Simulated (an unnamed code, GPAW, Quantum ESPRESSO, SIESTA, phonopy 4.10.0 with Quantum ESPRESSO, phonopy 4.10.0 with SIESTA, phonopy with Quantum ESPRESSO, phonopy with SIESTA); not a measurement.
# Ba3Ta (Fm-3m): modes at Γ in several programs

Aim: the zone-centre modes of Ba3Ta (Fm-3m) from the forces on displaced atoms, in more than one program.

Main program and level: Quantum ESPRESSO 7.5; DFT PBE, plane waves, GBRV ultrasoft pseudopotentials (first level).

Report form: the programs' logs are mostly left out.

The structure was built from a prototype and need not be the compound's stable phase.

### 1. The starting structure

Symmetry: Fm-3m, No. 225, cubic system. Conventional cell: a = 9.263 Å, b = 9.263 Å, c = 9.263 Å, α = 90.00°, β = 90.00°, γ = 90.00°. Nearest to Ta lie 8 Ba at 4.01 Å. Nearest to Ba lie 8 Ba at 4.01 Å. Nearest to Ba lie 4 Ta at 4.01 Å and 4 Ba at 4.01 Å. Farther neighbours are not listed.

### 2. A first look

A cheap run with smearing and empty bands tells whether the crystal has a gap, which sets the smearing width and the k meshes later on.

This step: DFT PBE, scalar-relativistic, plane waves, PAW; PAW set soft_1 (unnamed code).

input.yaml

```yaml
crystal:
  lattice:
    - [-4.63166558, 0.0, 4.63166558]
    - [0.0, 4.63166558, 4.63166558]
    - [-4.63166558, 4.63166558, 0.0]
  atoms:
    - { symbol: Ta, position: [0.0, 0.0, 0.0] }
    - { symbol: Ba, position: [0.5, 0.5, 0.5] }
    - { symbol: Ba, position: [0.75, 0.75, 0.75] }
    - { symbol: Ba, position: [0.25, 0.25, 0.25] }
kpoints:
  mp_grid: { grid: [4, 4, 4] }
hamiltonian:
  xc: pbe
  pseudopotentials: { kind: paw, paw: { folder: soft_1 } }
scf:
  occupations: { method: gaussian, width: 0.1 }
output:
  forces: true
  stress: true
  eigenvalues: true
```

On the command line:

```console
dft run input.yaml --threads 4 --pin off --max-ram 9216MiB --backend cpu --events-out ev --progress --plain --runs-dir out
```

Wall time 1.3 s (4 threads of Arm Neoverse V1, shared host); peak memory 0.51 GiB.

Worked out from the results:

- pressure: -2.830 GPa
- volume per atom: 49.68 Å³
- gap on the k-mesh: 0 eV

No gap opens on this mesh, so smearing is kept; the start stands at -2.8 GPa.

### 3. The level's own cell, Quantum ESPRESSO PBE

A level has its own equilibrium cell, which is sought here; levels that aren't relaxed below take the first one's cell. Plane waves with GBRV ultrasoft potentials: the basis doesn't move with the atoms and converges with the cutoff.

This step: DFT PBE, plane waves, GBRV ultrasoft pseudopotentials (Quantum ESPRESSO 7.5).

relax.py

```python
import os
import numpy as np
from ase.io import read, write
from ase.calculators.espresso import Espresso, EspressoProfile
from ase.constraints import FixSymmetry
from ase.optimize import BFGS
from ase.filters import FrechetCellFilter

def calculator(label):
    return Espresso(profile=EspressoProfile(command='mpirun -n 4 pw.x -nk 4', pseudo_dir=os.path.abspath('pseudo')), directory=label,
                    pseudopotentials={'Ta': 'Ta.upf', 'Ba': 'Ba.upf'}, kpts=(8, 8, 8),
                    input_data=dict(ecutwfc=54.0, ecutrho=324.0, occupations='smearing', smearing='fd', degauss=0.00735, conv_thr=1e-10,
                                    mixing_beta=0.7, electron_maxstep=200, tprnfor=True, tstress=True, disk_io='none'))

atoms = read('POSCAR')
atoms.set_constraint(FixSymmetry(atoms, symprec=1e-3))
atoms.calc = calculator('relax')
opt = BFGS(FrechetCellFilter(atoms), trajectory='relax.traj')
if not opt.run(fmax=0.002, steps=80):
    raise RuntimeError('relaxation not converged')
print('cell', atoms.cell.cellpar().round(4), 'volume per atom', round(atoms.get_volume() / len(atoms), 4))
```

POSCAR

```
Ta Ba
 1.0000000000000000
    -4.6316655799999999    0.0000000000000000    4.6316655799999999
     0.0000000000000000    4.6316655799999999    4.6316655799999999
    -4.6316655799999999    4.6316655799999999    0.0000000000000000
 Ta  Ba 
   1   3
Direct
 -0.0000000000000000  0.0000000000000000 -0.0000000000000000
  0.5000000000000000  0.5000000000000000  0.5000000000000000
  0.7500000000000000  0.7500000000000000  0.7500000000000000
  0.2500000000000000  0.2500000000000000  0.2500000000000000
```

On the command line:

```console
python relax.py
```

The steps of the relaxation:

```
step  energy less that of the first step (eV)  volume (Å³)
   1                                   0.0000       198.72
   2                                  -0.0298       196.93
   3                                  -0.3618       169.50
   4                                  -0.3957       156.68
   5                                  -0.3976       158.90
   6                                  -0.3976       158.77
```

```
conventional cell, symmetrised  before  after   change
                         a (Å)   9.263  8.596   -7.2 %
                         b (Å)   9.263  8.596   -7.2 %
                         c (Å)   9.263  8.596   -7.2 %
              volume (Å³/atom)   49.68  39.69  -20.1 %
```

The relaxed structure:

```
CELL_PARAMETERS angstrom
-4.29783 0.00000 4.29783
0.00000 4.29783 4.29783
-4.29783 4.29783 0.00000
ATOMIC_POSITIONS crystal
Ta 0.00000 0.00000 0.00000
Ba 0.50000 0.50000 0.50000
Ba 0.75000 0.75000 0.75000
Ba 0.25000 0.25000 0.25000
```

Worked out from the results:

```
volume per atom : 39.69 Å³
```

The cutoff is raised for this step, since the stress converges more slowly than the forces and a low one would shrink the cell.

### 4. Displaced cells, Quantum ESPRESSO PBE (own cell)

At the zone centre all cells move alike, so single atoms of the unit cell are moved, by 0.02 Å along the few directions that symmetry leaves unlike.

forces.py

```python
import os
import numpy as np
from ase.io import read, write
from ase.calculators.espresso import Espresso, EspressoProfile
from glob import glob

def calculator(label):
    return Espresso(profile=EspressoProfile(command='mpirun -n 4 pw.x -nk 4', pseudo_dir=os.path.abspath('pseudo')), directory=label,
                    pseudopotentials={'Ta': 'Ta.upf', 'Ba': 'Ba.upf'}, kpts=(8, 8, 8),
                    input_data=dict(ecutwfc=40.0, ecutrho=240.0, occupations='smearing', smearing='fd', degauss=0.00735, conv_thr=1e-10,
                                    mixing_beta=0.7, electron_maxstep=200, tprnfor=True, tstress=False, disk_io='none'))

forces = []
for name in sorted(glob('POSCAR-*')):
    atoms = read(name, format='vasp')
    atoms.calc = calculator(name.replace('POSCAR', 'disp'))
    forces.append(atoms.get_forces())
    print(name, 'energy', round(atoms.get_potential_energy(), 6), 'eV  largest force', round(float(abs(forces[-1]).max()), 5), 'eV/A', flush=True)
np.save('forces.npy', np.array(forces))
```

POSCAR

```
Ta Ba
 1.0000000000000000
    -4.2978271000000019    0.0000000000000000    4.2978271000000019
     0.0000000000000000    4.2978271000000019    4.2978271000000010
    -4.2978271000000019    4.2978271000000019    0.0000000000000000
 Ta  Ba 
   1   3
Direct
 -0.0000000000000000  0.0000000000000000 -0.0000000000000000
  0.5000000000000000  0.5000000000000000  0.5000000000000000
  0.7500000000000000  0.7500000000000000  0.7499999999999999
  0.2500000000000000  0.2500000000000000  0.2500000000000000
```

displace.py

```python
import phonopy
from phonopy.interface.calculator import read_crystal_structure, write_supercells_with_displacements

cell, info = read_crystal_structure('POSCAR', interface_mode='vasp')
ph = phonopy.Phonopy(cell, supercell_matrix=[1, 1, 1], primitive_matrix='P')
ph.generate_displacements(distance=0.02)
write_supercells_with_displacements('vasp', ph.supercell, ph.supercells_with_displacements)
ph.save('phonopy_disp.yaml')
print(len(ph.supercells_with_displacements), 'displaced supercells of', len(ph.supercell), 'atoms')
```

On the command line:

```console
python displace.py
python forces.py
```

Hardware: 4 MPI ranks.

The largest force components lie between 0.011 and 0.028 eV/Å. The forces are taken at 40 Ry, well under the cutoff of the relaxation, so they carry a larger basis error.

### 5. From forces to phonons, Quantum ESPRESSO PBE (own cell)

Forces over shifts give the constants, symmetry fills in the rest, and the drift of the forces is removed so that the acoustic modes vanish at Γ.

phonons.py

```python
import numpy as np
import phonopy

ph = phonopy.load('phonopy_disp.yaml', produce_fc=False, is_nac=False)
f = np.load('forces.npy')
ph.forces = f - f.mean(axis=1, keepdims=True)
ph.produce_force_constants()
ph.symmetrize_force_constants()
ph.run_qpoints([[0, 0, 0]])
print('THz', np.round(ph.qpoints.frequencies[0], 3))
ph.set_irreps([0, 0, 0], degeneracy_tolerance=0.05)
ph.show_irreps()
```

On the command line:

```console
python phonons.py
```

Numbers from this step:

| Quantity | Value |
| --- | --- |
| highest optical zone-centre mode (no LO-TO term) | 81.58 cm⁻¹ |
| lowest optical zone-centre mode | 37.34 cm⁻¹ |

No LO-TO term; unit eigenvectors of the mass-weighted matrix. The modes at Γ (shares of kinetic energy by element, %):

```
mode  frequency (cm⁻¹)  symmetry  Ta %  Ba %
   1               0.0       T1u    31    69
   2               0.0       T1u    31    69
   3               0.0       T1u    31    69
   4              37.3       T1u    67    33
   5              37.3       T1u    67    33
   6              37.3       T1u    67    33
   7              56.2       T2g     0   100
   8              56.2       T2g     0   100
   9              56.2       T2g     0   100
  10              81.6       T1u     3    97
  11              81.6       T1u     3    97
  12              81.6       T1u     3    97
```

Displacements in mode 5 (37.3 cm⁻¹), the largest set to 1:
```
Ta1  0.00  0.39  1.00
Ba2  0.00 -0.26 -0.67
Ba3  0.00 -0.13 -0.32
Ba4  0.00 -0.13 -0.32
```

Displacements in mode 12 (81.6 cm⁻¹), the largest set to 1:
```
Ta1  0.00 -0.01  0.20
Ba2  0.00 -0.03  1.00
Ba3  0.00  0.02 -0.63
Ba4  0.00  0.02 -0.63
```

The lowest optical mode at Γ lies at 37 cm⁻¹.

### 6. The level's own cell, SIESTA PBE DZP

A level has its own equilibrium cell, which is sought here; levels that aren't relaxed below take the first one's cell. Strictly confined atomic orbitals (DZP) keep the basis small; forces then carry an error of the basis and a ripple from the real-space grid.

This step: DFT PBE, numerical atomic orbitals (DZP), PseudoDojo norm-conserving pseudopotentials converted to PSML (SIESTA 5.4.2).

relax.py

```python
import os
import numpy as np
from ase.io import read, write
from ase.units import Rydberg
from ase.calculators.siesta import Siesta
from ase.calculators.siesta.parameters import Species
from ase.constraints import FixSymmetry
from ase.optimize import BFGS
from ase.filters import FrechetCellFilter

def calculator(label):
    return Siesta(label='siesta', directory=label, command='mpirun -n 4 siesta < PREFIX.fdf > PREFIX.out', xc='PBE', basis_set='DZP',
                  energy_shift=0.002 * Rydberg, mesh_cutoff=800 * Rydberg, spin='non-polarized', pseudo_path=os.path.abspath('pseudo'), symlink_pseudos=True,
                  species=[Species(symbol=e, basis_set='DZP', pseudopotential=e + '.psml') for e in ['Ta', 'Ba']],
                  fdf_arguments={'kgrid.MonkhorstPack': ['8 0 0 0.0', '0 8 0 0.0', '0 0 8 0.0'], 'SCF.DM.Tolerance': 1e-6, 'MaxSCFIterations': 200, 'SCF.MustConverge': True,
                                 'ElectronicTemperature': '0.1 eV', 'SCF.Mixer.Weight': 0.2, 'SCF.Mixer.History': 8, 'Diag.ParallelOverK': True,
                                 'Grid.CellSampling': ['0.5 0.5 0.0', '0.5 0.0 0.5', '0.0 0.5 0.5']})

atoms = read('POSCAR')
atoms.set_constraint(FixSymmetry(atoms, symprec=1e-3))
atoms.calc = calculator('relax')
opt = BFGS(FrechetCellFilter(atoms), trajectory='relax.traj')
if not opt.run(fmax=0.002, steps=80):
    raise RuntimeError('relaxation not converged')
print('cell', atoms.cell.cellpar().round(4), 'volume per atom', round(atoms.get_volume() / len(atoms), 4))
```

POSCAR is that of step 4.

On the command line:

```console
python relax.py
```

The run was cut off at its time limit.

The time allotted to this level ran out, so this level gives no phonons.

### 7. Forces on displaced atoms, GPAW PBE dzp

Atomic orbitals (dzp) on a grid make a smaller and less complete basis than plane waves.

This step: DFT PBE, scalar-relativistic, numerical atomic orbitals (dzp), GPAW PAW setups (GPAW 26.7.0).

forces.py

```python
import os
import numpy as np
from ase.io import read, write
from gpaw import GPAW, FermiDirac
from glob import glob
from ase.parallel import parprint, world

def calculator(label):
    return GPAW(mode='lcao', basis='dzp', h=0.14, xc='PBE', kpts={'size': (8, 8, 8), 'gamma': True},
                occupations=FermiDirac(0.1), convergence={'density': 1e-7}, maxiter=200, txt=label + '.txt')

forces = []
for name in sorted(glob('POSCAR-*')):
    atoms = read(name, format='vasp')
    atoms.calc = calculator(name.replace('POSCAR', 'disp'))
    forces.append(atoms.get_forces())
    parprint(name, 'energy', round(atoms.get_potential_energy(), 6), 'eV  largest force', round(float(abs(forces[-1]).max()), 5), 'eV/A', flush=True)
if world.rank == 0:
    np.save('forces.npy', np.array(forces))
```

POSCAR is that of step 6.

displace.py is that of step 4.

On the command line:

```console
python displace.py
mpirun -n 4 gpaw python forces.py
```

The run was cut off at its time limit.

The time allotted to this level ran out, so this level gives no phonons.

### 8. Forces on displaced atoms, SIESTA PBE SZP

Strictly confined atomic orbitals (SZP) keep the basis small; forces then carry an error of the basis and a ripple from the real-space grid.

This step: DFT PBE, numerical atomic orbitals (SZP), PseudoDojo norm-conserving pseudopotentials converted to PSML (SIESTA 5.4.2).

forces.py

```python
import os
import numpy as np
from ase.io import read, write
from ase.units import Rydberg
from ase.calculators.siesta import Siesta
from ase.calculators.siesta.parameters import Species
from glob import glob

def calculator(label):
    return Siesta(label='siesta', directory=label, command='mpirun -n 4 siesta < PREFIX.fdf > PREFIX.out', xc='PBE', basis_set='SZP',
                  energy_shift=0.01 * Rydberg, mesh_cutoff=800 * Rydberg, spin='non-polarized', pseudo_path=os.path.abspath('pseudo'), symlink_pseudos=True,
                  species=[Species(symbol=e, basis_set='SZP', pseudopotential=e + '.psml') for e in ['Ta', 'Ba']],
                  fdf_arguments={'kgrid.MonkhorstPack': ['8 0 0 0.0', '0 8 0 0.0', '0 0 8 0.0'], 'SCF.DM.Tolerance': 1e-6, 'MaxSCFIterations': 200, 'SCF.MustConverge': True,
                                 'ElectronicTemperature': '0.1 eV', 'SCF.Mixer.Weight': 0.2, 'SCF.Mixer.History': 8, 'Diag.ParallelOverK': True,
                                 'Grid.CellSampling': ['0.5 0.5 0.0', '0.5 0.0 0.5', '0.0 0.5 0.5']})

forces = []
for name in sorted(glob('POSCAR-*')):
    atoms = read(name, format='vasp')
    atoms.calc = calculator(name.replace('POSCAR', 'disp'))
    forces.append(atoms.get_forces())
    print(name, 'energy', round(atoms.get_potential_energy(), 6), 'eV  largest force', round(float(abs(forces[-1]).max()), 5), 'eV/A', flush=True)
np.save('forces.npy', np.array(forces))
```

POSCAR is that of step 7.

displace.py is that of step 7.

On the command line:

```console
python displace.py
python forces.py
```

Worked out from the results:

* net force left over, by displaced cell: 2.20e-4, 1.40e-4, 4.00e-5 eV/Å

The largest force components lie between 0.047 and 0.089 eV/Å.

### 9. Force constants by phonopy, SIESTA PBE SZP

phonons.py is that of step 5.

On the command line:

```console
python phonons.py
```

Numbers from this step:

- highest optical zone-centre mode (no LO-TO term): 133.2 cm⁻¹
- lowest optical zone-centre mode: 78.2 cm⁻¹

No LO-TO term; unit eigenvectors of the mass-weighted matrix. Modes at Γ, with each element's share of the kinetic energy:

```
mode  frequency (cm⁻¹)  symmetry  Ta %  Ba %
   1               0.0       T1u    31    69
   2               0.0       T1u    31    69
   3               0.0       T1u    31    69
   4              78.2       T1u    64    36
   5              78.2       T1u    64    36
   6              78.2       T1u    64    36
   7             126.8       T2g     0   100
   8             126.8       T2g     0   100
   9             126.8       T2g     0   100
  10             133.2       T1u     6    94
  11             133.2       T1u     6    94
  12             133.2       T1u     6    94
```

Displacements in mode 4 (78.2 cm⁻¹), the largest set to 1:
```
Ta1 -0.12  0.15  1.00
Ba2  0.09 -0.12 -0.78
Ba3  0.03 -0.04 -0.27
Ba4  0.03 -0.04 -0.27
```

Displacements in mode 10 (133.2 cm⁻¹), the largest set to 1:
```
Ta1  0.00  0.07  0.31
Ba2  0.00  0.22  1.00
Ba3  0.00 -0.15 -0.70
Ba4  0.00 -0.15 -0.70
```

The highest optical mode goes from 82 cm⁻¹ in the first level to 133 cm⁻¹ in the same cell.

### 10. Side by side: Quantum ESPRESSO PBE GBRV ultrasoft 40 (own cell) and SIESTA PBE SZP

Both runs label their modes, so like is set beside like.

The SIESTA run has an energy shift of 0.01 Ry.

Worked out from the results:

| Item | Value |
| --- | --- |
| root-mean-square difference | 55.74 cm⁻¹ |
| largest difference | 70.64 cm⁻¹ |

Optical modes, paired by symmetry label. Frequencies side by side, by row:

```
q (reciprocal lattice)  mode  Quantum ESPRESSO PBE GBRV ultrasoft 40 (own cell) (cm⁻¹)  SIESTA PBE SZP (cm⁻¹)
                 0 0 0     4                                                     37.34                   78.2
                 0 0 0     5                                                     37.34                   78.2
                 0 0 0     6                                                     37.34                   78.2
                 0 0 0     7                                                     56.16                  126.8
                 0 0 0     8                                                     56.16                  126.8
                 0 0 0     9                                                     56.16                  126.8
                 0 0 0    10                                                     81.58                  133.2
                 0 0 0    11                                                     81.58                  133.2
                 0 0 0    12                                                     81.58                  133.2
```

The largest difference on the solved modes is 70.6 cm⁻¹, 87 % of the first level's highest frequency, on a mode that goes from 56 to 127 cm⁻¹. With one functional a miss of this size is no scatter between programs: it points to the atomic-orbital basis or the pseudopotentials of the second run.

### 11. All levels side by side

Results are set side by side.

Optical modes at the zone centre, no LO-TO term. Levels:

```
                                            level  volume (Å³/atom)  highest (cm⁻¹)  median (cm⁻¹)  lowest optical (cm⁻¹)  imaginary modes
Quantum ESPRESSO PBE GBRV ultrasoft 40 (own cell)             39.69            81.6           56.2                   37.3                0
                                   SIESTA PBE SZP             39.69           133.2          126.8                   78.2                0
```

The highest mode spans 81.6 to 133.2 cm⁻¹ over the rows.

### 12. Results

```yaml
space_group_after_relaxation: Fm-3m
highest_and_lowest_optical_mode_quantum_espresso_pbe_gbrv_ultrasoft_40_own_cell: 82 and 37 cm⁻¹
highest_and_lowest_optical_mode_siesta_pbe_szp: 133 and 78 cm⁻¹
highest_optical_zone_centre_mode_no_lo_to_term_first_level: 81.6 cm⁻¹
```

What this shows: With Quantum ESPRESSO PBE the optical modes of Ba3Ta at the zone centre run from 37 to 82 cm⁻¹, so it is stable at Γ. In the first level's cell, SIESTA PBE SZP misses Quantum ESPRESSO PBE GBRV ultrasoft 40 by 68 % of its highest frequency (root mean square). No phonons were obtained from SIESTA PBE DZP and GPAW PBE dzp. No row of the table has an imaginary mode at the zone centre; other wavevectors were not solved. These are harmonic frequencies at zero temperature: anharmonic shifts and linewidths and thermal expansion are left out. Spin-orbit coupling is left out, which can matter for the heavy elements here. In a metal the frequencies hang on the k mesh and the smearing, most of all near Kohn anomalies. The runs are without spin polarisation, although the cell has an odd electron count or an open d or f shell, so a magnetic state was not tested. The structure is a hypothetical one, built on a prototype. The electrons are smeared by 0.1 eV in the forces, which acts like an electron temperature; in a metal or semimetal, modes can move by several per cent with it and with the k mesh.

[Host names and launcher messages were left out of these logs when they were recorded.]

[Logs are printed without paths, hosts, clocks, repeated set-up lines and the standing remarks that a program may print on its own settings, such as how far it seeks lower states.]

[Hosts, paths, dates, database ids (printed as entryN), source tags and the programs' standing remarks are cut or masked in the printed files.]
